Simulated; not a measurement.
**What SnSe2 monolayer (2H) distorts into**

Aim: this structure of SnSe2 monolayer (2H) is to be tested for unstable modes, and one is followed downhill.

Calculated with an electronic-structure code; DFT PBE, scalar-relativistic, plane waves, PAW; PAW set soft_1.

### 1. The structure

The cell holds 3 atoms: 1 Sn and 2 Se. Cell: a = 3.794 Å, b = 3.794 Å, c = 30.460 Å, α = 90.0°, β = 90.0°, γ = 120.0°. It derives from SnSe2. Vacuum lies along c.

### 2. Response at finite wavevector

The cell comes from relaxations at this level that are not shown. Stability and thermal properties need the whole zone. Linear response on a 3×3×1 q mesh gives force constants as far as a supercell of that size would.

input.yaml reads:

```yaml
crystal:
  lattice:
    - [3.7941949, 0.0, 0.0]
    - [-1.89709745, 3.2858691703, 0.0]
    - [0.0, 0.0, 30.46]
  atoms:
    - { symbol: Sn, position: [0.3333333333, 0.6666666667, 0.3282994091] }
    - { symbol: Se, position: [0.6666666667, 0.3333333333, 0.384945277] }
    - { symbol: Se, position: [0.6666666667, 0.3333333333, 0.2716535412] }
  periodic: [true, true, false]
kpoints:
  mp_grid: { grid: [12, 12, 1] }
hamiltonian:
  xc: pbe
  pseudopotentials: { kind: paw, paw: { folder: soft_1 } }
scf:
  occupations: { method: gaussian, width: 0.1 }
output:
  eigenvalues: true
phonons:
  method: dfpt
  qmesh: [3, 3, 1]
  temperatures: { t_max: 1000, t_step: 50 }
  qpath:
    path:
      - [0.0, 0.0, 0.0]
      - [0.5, 0.0, 0.0]
      - [0.33333333, 0.33333333, 0.0]
      - [0.0, 0.0, 0.0]
    npoints: 10
```

Launch:

```sh
$ dft run input.yaml --threads 4 --pin off --max-ram 16384MiB --backend cpu --events-out ev --progress --plain --runs-dir out
```

Numbers of over 12 decimals in the logs are rounded to 6 here.

Output:

```text
Warning: crystal.symmetry: narrowed to the stabiliser of the run's FFT grids — unitary ops 12 → 6. A phonons.method: dfpt run fills in the rows of the dynamical matrix that it does not solve by its symmetry operations, which is exact only for operations that map its FFT grids onto themselves: filled in by any other, the frequencies could depend on the order in which like atoms are typed, or, by more than the grids' own error, on where the crystal sits among the grids' points. Excluded: 6 operations. The run can therefore solve more perturbations, solve them on more k-points, or both, and cost more. [rest of the remark cut]
Engine: dft, aarch64-unknown-linux-gnu
Pseudopotentials: kind: paw
Pseudopotential: Sn, paw, valence charge 14, recommended cutoff 420 eV (normal), soft_1/Sn.paw
Pseudopotential: Se, paw, valence charge 16, recommended cutoff 420 eV (normal), soft_1/Se.paw
Functional definition: PBE
  parameter kappa = 0.804
  parameter beta = 0.066725
  exchange = pbe_x(kappa = kappa, mu = beta*pi^2/3)
  correlation = pbe_c(beta = beta)
Crystal: 3 atoms, lattice volume = 379.752 Å³
Basis set: ecut = 420 eV, 7445 PW (Γ), exchange–correlation on 54×54×432 points (8 copies of the dense FFT grid, shifted against one another)
Bands: 28, of which v1, the nominal top of the filled ones, is band 23 counted from 1 (22 counted from 0)
Symmetry: 12 space group operations
k-points: 19 of 144 (irreducible under 6 space group operations, time reversal used)
Non-local potential: Sn, projectors of the file, l = 0: 2, l = 1: 2, l = 2: 2, l = 3: 1
Non-local potential: Se, projectors of the file, l = 0: 2, l = 1: 2, l = 2: 3, l = 3: 1
PAW form: soft (Blöchl's): semilocal exchange-correlation on the pseudo side does not see the compensation charge
PAW one-centre angular grid: Sn, 590 points (default); XC on 64 Gauss nodes
PAW one-centre angular grid: Se, 590 points (default); XC on 64 Gauss nodes
Initial density: superposition of atomic densities (neutral atoms: chi_scale 0, normalization atom)
Initial wavefunctions: pseudopotential atomic-orbital guess
Functional: x = pbe(κ = 0.804, μ = 0.219515), c = pbe(β = 0.066725)
iter 1 solved again at ethr=2.96e-3 eV; its pass at ethr=3.10e-3 eV (dr2=1.36e0 eV) is discarded
SCF iter   1: F=—  HF=-16963.075067 eV  |F-HF|=—  |Δ(HF+E_count)|=         —  Δρ=1.40e-2  dr2=1.38e0  ethr=2.96e-3  ⟨swp⟩=1.1  Hψ=4119  notcnv=0
preconditioner: auto → Resta (q_TF=auto, 1.919 Å⁻¹)  ε∞=1.6  [insulator: Δε(μ)=0.372 eV  Ē_g=9.545 eV  σ=0.100 eV  W_gap=0.99  n_scr=24 (ndim 8)  ℏωp=7.6 eV  f_vac=0.762  D(μ)=0.01/eV (n_scr^D=0)  ε∞_Penn≈1.6  vacuum switching on, ρ_ref=6.6e-3 e/Å³]
SCF iter   2: F=—  HF=-16962.734681 eV  |F-HF|=—  |Δ(HF+E_count)|=   3.40e-1  Δρ=6.01e-3  dr2=2.14e-1  ethr=2.96e-3  ⟨swp⟩=4.2  Hψ=1011  notcnv=0
preconditioner: auto → LDOS  [insulator: Δε(μ)=0.145 eV  Ē_g=9.278 eV  σ=0.100 eV  W_gap=0.53  n_scr=24 (ndim 8)  ℏωp=7.6 eV  f_vac=0.764  D(μ)=0.78/eV (n_scr^D=4)  ε∞_Penn≈1.7  β→1.0]
SCF iter   3: F=—  HF=-16962.712071 eV  |F-HF|=—  |Δ(HF+E_count)|=   2.26e-2  Δρ=2.62e-3  dr2=8.26e-2  ethr=4.65e-4  ⟨swp⟩=4.2  Hψ=1423  notcnv=0  defer=15
SCF iter   4: F=—  HF=-16962.696328 eV  |F-HF|=—  |Δ(HF+E_count)|=   1.57e-2  Δρ=6.95e-4  dr2=4.09e-3  ethr=1.79e-4  ⟨swp⟩=3.3  Hψ=850  notcnv=0  defer=15
SCF iter   5: F=—  HF=-16962.695790 eV  |F-HF|=—  |Δ(HF+E_count)|=   5.38e-4  Δρ=1.51e-4  dr2=5.40e-5  ethr=8.89e-6  ⟨swp⟩=3.2  Hψ=867  notcnv=0  defer=15
SCF iter   6: F=—  HF=-16962.695819 eV  |F-HF|=—  |Δ(HF+E_count)|=   2.87e-5  Δρ=5.21e-5  dr2=6.70e-6  ethr=1.17e-7  ⟨swp⟩=3.3  Hψ=1138  notcnv=0  defer=15
SCF iter   7: F=—  HF=-16962.695830 eV  |F-HF|=—  |Δ(HF+E_count)|=   1.06e-5  Δρ=7.16e-6  dr2=1.32e-7  ethr=1.46e-8  ⟨swp⟩=3.9  Hψ=1142  notcnv=0  defer=15
SCF iter   8: F=—  HF=-16962.695869 eV  |F-HF|=—  |Δ(HF+E_count)|=   3.90e-5  Δρ=1.65e-6  dr2=7.22e-9  ethr=2.88e-10  ⟨swp⟩=3.7  Hψ=1278  notcnv=0  defer=15
SCF iter   9: F=—  HF=-16962.695869 eV  |F-HF|=—  |Δ(HF+E_count)|=   1.85e-8  Δρ=4.58e-7  dr2=7.19e-10  ethr=1.57e-11  ⟨swp⟩=3.0  Hψ=914  notcnv=0  defer=15
SCF iter  10: F=—  HF=-16962.695869 eV  |F-HF|=—  |Δ(HF+E_count)|=  6.55e-11  Δρ=7.87e-8  dr2=2.45e-11  ethr=1.56e-12  ⟨swp⟩=3.4  Hψ=998  notcnv=0  defer=15
SCF iter  11: F=-16962.695869 eV  HF=-16962.695869 eV  |F-HF|=9.46e-11  |Δ(HF+E_count)|=  1.67e-10  Δρ=9.18e-9  dr2=4.89e-13  ethr=1.00e-12  ⟨swp⟩=18.7  Hψ=3781  notcnv=0
SCF 1 converged in 11 iterations: F = -16962.695869 eV  dr2 = 4.89e-13
  greatest PAW one-centre occupation: 1.000 electrons in one spin orbital (limit 2), on the Se atom at site 2 (counted from 0), in its partial waves of l = 2
NSCF: frozen V_eff on 19 k-points
WARN: eigensolver did not converge in 19 slots of this pass, the one above among them; of largest residual over every band (k=16): 1 band(s) unlocked (lowest unlocked band 27, counted from 0; max residual 4.32e-2 eV among the unlocked bands, 4.32e-2 eV over every band); of lowest unlocked band (k=0): band 27
NSCF: frozen V_eff on 43 k-points
DFPT response loops at q = (0, 0, 0) (fractional): preconditioner auto → none (partly filled bands, converged f_vac=0.765); β = 0.50; Broyden in place of MSR1
NSCF: frozen V_eff on 156 k-points
DFPT response loops at q = (0, 0.333333, 0) (fractional): mixed as the last ones told, above
NSCF: frozen V_eff on 156 k-points
DFPT response loops at q = (0.333333, 0.333333, 0) (fractional): mixed as the last ones told, above
SCF converged after 11 iterations
Free energy (F): -16962.695869 eV
Harris-Foulkes:  -16962.695869 eV  (|F-HF|=9.46e-11)
Internal energy: -16962.692433 eV  (E = F + TS)
E sigma→0 (E₀):  -16962.694151 eV
Entropy (-TS):   -0.003436 eV (-1.145 meV/atom)
Fermi energy:    -5.630714 eV
--- Per-component energies (eV) ---
  E_band       = -1503.643204
  E_kinetic    = 387.968728
  E_local      = -96599.422652  (includes V_loc(G=0)·N_el)
  E_nonlocal   = -563.622582
  E_hartree    = 48116.531035
  E_xc         = -294.273994
  E_vxc        = -258.680410  (∫ρ·V_xc dr)
  E_paw        = -8631.542365  (= ΣΔE_a)
  E_vpaw       = -702.947840  (= ΣTr[D̂ρ^β])
  E_aug_tail   = -0.000443  (compensation charges beyond the density's cutoff)
  E_ewald      = 40621.669842
  E_smearing   = -0.003436  (= −TS)
  E_closure    = 0.000000  (closes the sum)
  Σ components = -16962.695869   (vs F -16962.695869, Δ=0.00e0)
--- Band table (eV; the first three rows and the last of 19) ---
  k-point 0: bands = [... 19 lower, -6.4592, -6.4592, -5.6543, -5.6543, -5.1513, -2.1124, -1.5615, -1.5615, ... 1 higher]
  k-point 1: bands = [... 19 lower, -7.1121, -6.5941, -6.0575, -5.7092, -4.6856, -1.8724 (-1.8724°), -1.7108 (-1.7108°), -1.4129, ... 1 higher]
  k-point 2: bands = [... 19 lower, -7.4919, -6.9208, -6.6825, -5.8522, -4.3392, -2.3351, -1.0983 (-1.0982°), -1.0459, ... 1 higher]
  k-point 18: bands = [... 19 lower, -9.2776, -8.9907, -7.9517, -5.9865, -4.8199, -3.2363, 0.0239, 0.1388, ... 1 higher]
  ° read free of the cell's end (the report's vacuum.weakly_bound_levels)
--- Phonons (Γ-DFPT): 6 representative perturbations + reference (Σ response iterations 22) ---
  ASR residual: 9.234e-5 → 0.000e0 eV/Å²; symmetrization residual: 2.965e-5 eV/Å²
  The last average, over the group as it would stand without the narrowing to the FFT grids, took up to 6.280e-6 eV/Å² of the zone centre's force constants
  ASR residual per site (eV/Å²): 9.23e-5 1.13e-5 2.31e-5
  Γ frequencies (cm⁻¹): -85.33 -85.33 0.00 0.00 0.00 130.19 130.19 199.13 229.71
--- Phonons (arbitrary-q DFPT): 3 irreducible q on the 3×3×1 mesh ---
  q = [0.0000, 0.0000, 0.0000] (star 1, of the zone-centre solve; hermiticity 4.51e-6, symmetrization 4.15e-12, taken by the last average 4.78e-7): -85.33 -85.33 -0.00 0.00 0.00 130.19 130.19 199.13 229.71
  q = [0.0000, 0.3333, 0.0000] (star 6, 9 solved perturbations on 78 of 144 k-point pairs; hermiticity 3.45e-6, symmetrization 4.27e-10, taken by the last average 1.25e-6): -66.83 11.87 62.47 104.33 121.47 130.50 163.22 163.72 205.78
  q = [0.3333, 0.3333, 0.0000] (star 2, 6 solved perturbations in 327 linear systems a pass and spin channel, the states on 78 of 144 k-point pairs; hermiticity 4.40e-6, symmetrization 7.29e-7, taken by the last average 1.72e-6): 40.61 102.33 108.53 112.71 117.88 130.90 139.86 150.08 201.61
  sum rule: each row above includes the acoustic sum rule's correction from the zone centre's row sums; it moved no ω² by more than (0.46 cm⁻¹)²
  mesh force constants: q→R imaginary residual 0.00e0; ASR residual 9.234e-5 → 0.000e0 eV/Å²; symmetrization residual 7.994e-15 eV/Å²
  interpolated dispersion: 31 rows × 9 modes
  density of states and harmonic sums: on the 21×21×1 q-mesh, interpolated from the force constants of a 3×3×1 supercell (no non-analytic term)
  largest difference from the sums on the solved wave vectors: F 3.11e-2 eV, S 3.49e-5 and C_V 3.56e-6 eV/K
  zero-point energy: 0.059967 eV/cell   skipped modes (ω ≤ 0): 62, of them read as no rigid motion or as one in doubt: 59 (1.202e0 modes/cell left out, lowest -85.33 cm⁻¹)   left out of the sums: 1.34e-1 of the cell's modes: C_V's classical limit lies that fraction below 3 k_B per atom; for a crystal, a wire or a layer, F and S can be off by more, and a phonons.interpolated_qmesh denser along its periods is the remedy for the sampling
```

Wall time 7.5 min (4 threads of Arm Neoverse V1, shared host); peak memory 2.3 GiB; 29 min of CPU time.

This step gave:

| Property | Result |
| --- | --- |
| gap on the k-mesh | 0.02475 eV |
| sum-rule residual before enforcement | 9.23e-5 eV/Å² |
| lowest frequency on the path | -85.33 cm⁻¹ |
| point group | -6m2 |
| highest frequency on the path or at a solved wavevector | 229.7 cm⁻¹ |
| area per atom | 4.156 Å² |
| highest optical mode at the zone centre (no LO-TO term) | 229.7 cm⁻¹ |
| lowest optical zone-centre mode | -85.33 cm⁻¹ |
| lowest mode on the q mesh (acoustic modes at Γ apart) | -85.33 cm⁻¹ |

Frequencies (cm⁻¹) solved at each irreducible wavevector; negative means imaginary. Frequencies by wavevector, by row:

```
q in reciprocal lattice units  star  mode 1  mode 2  mode 3  mode 4  mode 5  mode 6  mode 7  mode 8  mode 9
                        0 0 0     1   -85.3   -85.3       0       0       0   130.2   130.2   199.1   229.7
                   0 0.3333 0     6   -66.8    11.9    62.5   104.3   121.5   130.5   163.2   163.7   205.8
              0.3333 0.3333 0     2    40.6   102.3   108.5   112.7   117.9   130.9   139.9   150.1   201.6
```

Interpolated from a 3×3×1 q mesh, without the LO-TO term. Phonon branches along the path, in cm⁻¹:

| point | branch 1 | branch 2 | branch 3 | branch 4 | branch 5 | branch 6 | branch 7 | branch 8 | branch 9 |
| --- | --- | --- | --- | --- | --- | --- | --- | --- | --- |
| Γ | -85 | -85 | 0 | 0 | 0 | 130 | 130 | 199 | 230 |
| halfway | -74 | -24 | 53 | 74 | 96 | 132 | 158 | 186 | 203 |
| M | -57 | 27 | 69 | 124 | 128 | 145 | 151 | 159 | 209 |
| halfway | -30 | 65 | 87 | 118 | 133 | 136 | 148 | 153 | 205 |
| K | 41 | 102 | 108 | 113 | 118 | 131 | 140 | 150 | 202 |
| halfway | -66 | 24 | 66 | 84 | 103 | 136 | 159 | 174 | 203 |
| Γ | -85 | -85 | 0 | 0 | 0 | 130 | 130 | 199 | 230 |

The phonon branches as a text plot (rows in cm⁻¹):

```
    223 |*****                                             ******
    210 |     **    *****************          *****     **
    197 |***********                 **********     *************
    184 |         **
    171 |           **                              **
    158 |       ********************         ************
    144 |     **        ****************************     ****
    131 |**************************************     *************
    118 |           **  ****************************
    105 |             **             ********  *******
     92 |         ****             ** **   *******    ***
     79 |       ****            *** **       **   ****
     66 |     **    ************   *           ***  *******
     53 |       ****              *                   ***  **
     39 |   ******             ***    *******     **     **
     26 | ******        *******      *              **     *****
     13 | ****        **                                     ***
      0 |*                                                      *
    -13 |           **              *        **
    -26 |         **               *                  ***
    -39 |       **                *            ***
    -52 |     **          ********                **     **
    -66 |           ******                          **     **
    -79 |***********                                  ***********
         Γ                   M           K                      Γ
```

Symmetry leaves 3 wavevectors to solve. The lowest mode among them, the acoustic zeros apart, lies at Γ and is imaginary, 85.3i cm⁻¹, so the energy falls along it.

### 3. The mode frozen in, largest atomic shift 0 Å

The mode followed lies at Γ with frequency 85.3i cm⁻¹ and is 2-fold degenerate, the softest among the wavevectors solved. At small amplitude the distorted cell has space group no. 1 by a symmetry search on the positions. The undistorted cell that holds it gives the zero of energy on the same k mesh.

input.yaml, the sections that differ from step 2:

```yaml
output:
  forces: true
  stress: true
  eigenvalues: true
# crystal, kpoints, hamiltonian, scf: as in step 2
# phonons: removed
```

Output:

```text
[...]
Crystal: 3 atoms, lattice volume = 379.752 Å³
Basis set: ecut = 420 eV, 7445 PW (Γ), exchange–correlation on 54×54×432 points (8 copies of the dense FFT grid, shifted against one another)
Bands: 28, of which v1, the nominal top of the filled ones, is band 23 counted from 1 (22 counted from 0)
Symmetry: 12 space group operations
[...]
k-point 1: bands = [... 19 lower, -7.1121, -6.5941, -6.0575, -5.7092, -4.6856, -1.8724 (-1.8724°), -1.7108 (-1.7108°), -1.4129, ... 1 higher]
  k-point 2: bands = [... 19 lower, -7.4919, -6.9209, -6.6825, -5.8523, -4.3392, -2.3352, -1.0983 (-1.0983°), -1.0459, ... 1 higher]
  k-point 18: bands = [... 19 lower, -9.2776, -8.9907, -7.9517, -5.9866, -4.8199, -3.2364, 0.0239, 0.1387, ... 1 higher]
  ° read free of the cell's end (the report's vacuum.weakly_bound_levels)
[key lines of the parts left out:]
SCF converged after 8 iterations
Free energy (F): -16962.695869 eV
Fermi energy:    -5.630744 eV
P = ½ c Tr σ = 0.0019 N/m
```

The job ended after 5.8 s (4 threads; peak memory 0.66 GiB).

Numbers from this step:

```yaml
gap_on_the_k_mesh: 0.02474 eV
energy_from_the_undistorted_cell: 0 meV/atom
```

### 4. The mode frozen in, largest atomic shift 0.32 Å

The atoms are moved along the unstable eigenvector, the largest shift by 0.32 Å, with the cell fixed.

input.yaml, the sections that differ from step 3:

```yaml
crystal:
  lattice:
    - [3.7941949, 0.0, 0.0]
    - [-1.89709745, 3.2858691703, 0.0]
    - [0.0, 0.0, 30.46]
  atoms:
    - { symbol: Sn, position: [0.3333333333, 0.6666666667, 0.3282994091] }
    - { symbol: Se, position: [0.6339085688, 0.3963791499, 0.384945277] }
    - { symbol: Se, position: [0.6994247645, 0.2702875167, 0.2716535412] }
  periodic: [true, true, false]
output:
  forces: true
  stress: true
  eigenvalues: true
  write_density: true
  write_potential: true
  elf: true
  volumetric_format: npy
# kpoints, hamiltonian, scf: as in step 3
```

Output:

```text
[...]
Crystal: 3 atoms, lattice volume = 379.752 Å³
Basis set: ecut = 420 eV, 7445 PW (Γ), exchange–correlation on 54×54×432 points (8 copies of the dense FFT grid, shifted against one another)
Bands: 28, of which v1, the nominal top of the filled ones, is band 23 counted from 1 (22 counted from 0)
Symmetry: 1 space group operations
[...]
k-points: 74 of 144 (time reversal used)
[...]
k-point 1: bands = [... 19 lower, -6.9904, -6.3801, -5.8671, -5.6412, -4.3675, -2.0507, -1.4690 (-1.4690°), -0.9340, ... 1 higher]
  k-point 2: bands = [... 19 lower, -7.5884, -6.8683, -6.2736, -5.8366, -4.0144, -2.1065, -1.5180 (-1.5179°), -0.4738, ... 1 higher]
  k-point 73: bands = [... 19 lower, -9.0850, -7.8375, -6.5045, -6.2437, -5.1212, -3.0453, -1.6647, -0.6137, ... 1 higher]
  ° read free of the cell's end (the report's vacuum.weakly_bound_levels)
[key lines of the parts left out:]
SCF converged after 11 iterations
Free energy (F): -16962.800480 eV
Fermi energy:    -5.323080 eV
P = ½ c Tr σ = 1.0192 N/m
```

Elapsed: 32 s, on 4 threads; peak memory 1 GiB.

Numbers from this step:

* gap on the k-mesh: 0.3805 eV
* energy from the undistorted cell: -35.44 meV/atom

The energy, extrapolated to zero smearing, is -35.44 meV/atom against the undistorted cell.

### 5. Energy along the mode, all amplitudes (two of the runs are shown above)

An imaginary frequency means negative curvature, so the energy should fall and then rise again as anharmonic terms take over.

Numbers from this step:

```yaml
depth_at_the_lowest_point_sampled: 35.44 meV/atom
largest_atomic_shift_at_that_point: 0.32 Å
```

Energy from the parent against largest atomic shift:

```
largest atomic shift (Å)  energy from the parent (meV/atom)
                   0.000                                  0
                   0.040                              -1.14
                   0.080                              -4.44
                   0.140                              -12.4
                   0.220                              -25.0
                   0.320                              -35.4
                   0.450                              -26.7
                   0.600                               29.9
```

Displacement at unit largest shift by atom:

```
atom   x (Å)   y (Å)  z (Å)   size
 Sn1   0.000   0.000  0.000  0.000
 Se2  -0.762   0.647  0.000  1.000
 Se3   0.762  -0.647  0.000  1.000
```

The lowest of the steps tried is at 0.32 Å, 35.4 meV/atom below the parent; the bottom of the well need not coincide with a step.

[end of part 1 of 3]

[Logs are printed without paths, hosts, clocks, repeated set-up lines and the standing remarks that a program may print on its own settings, such as how far it seeks lower states.]

[Hosts, paths, dates, database ids (printed as entryN), source tags and the programs' standing remarks are cut or masked in the printed files.]
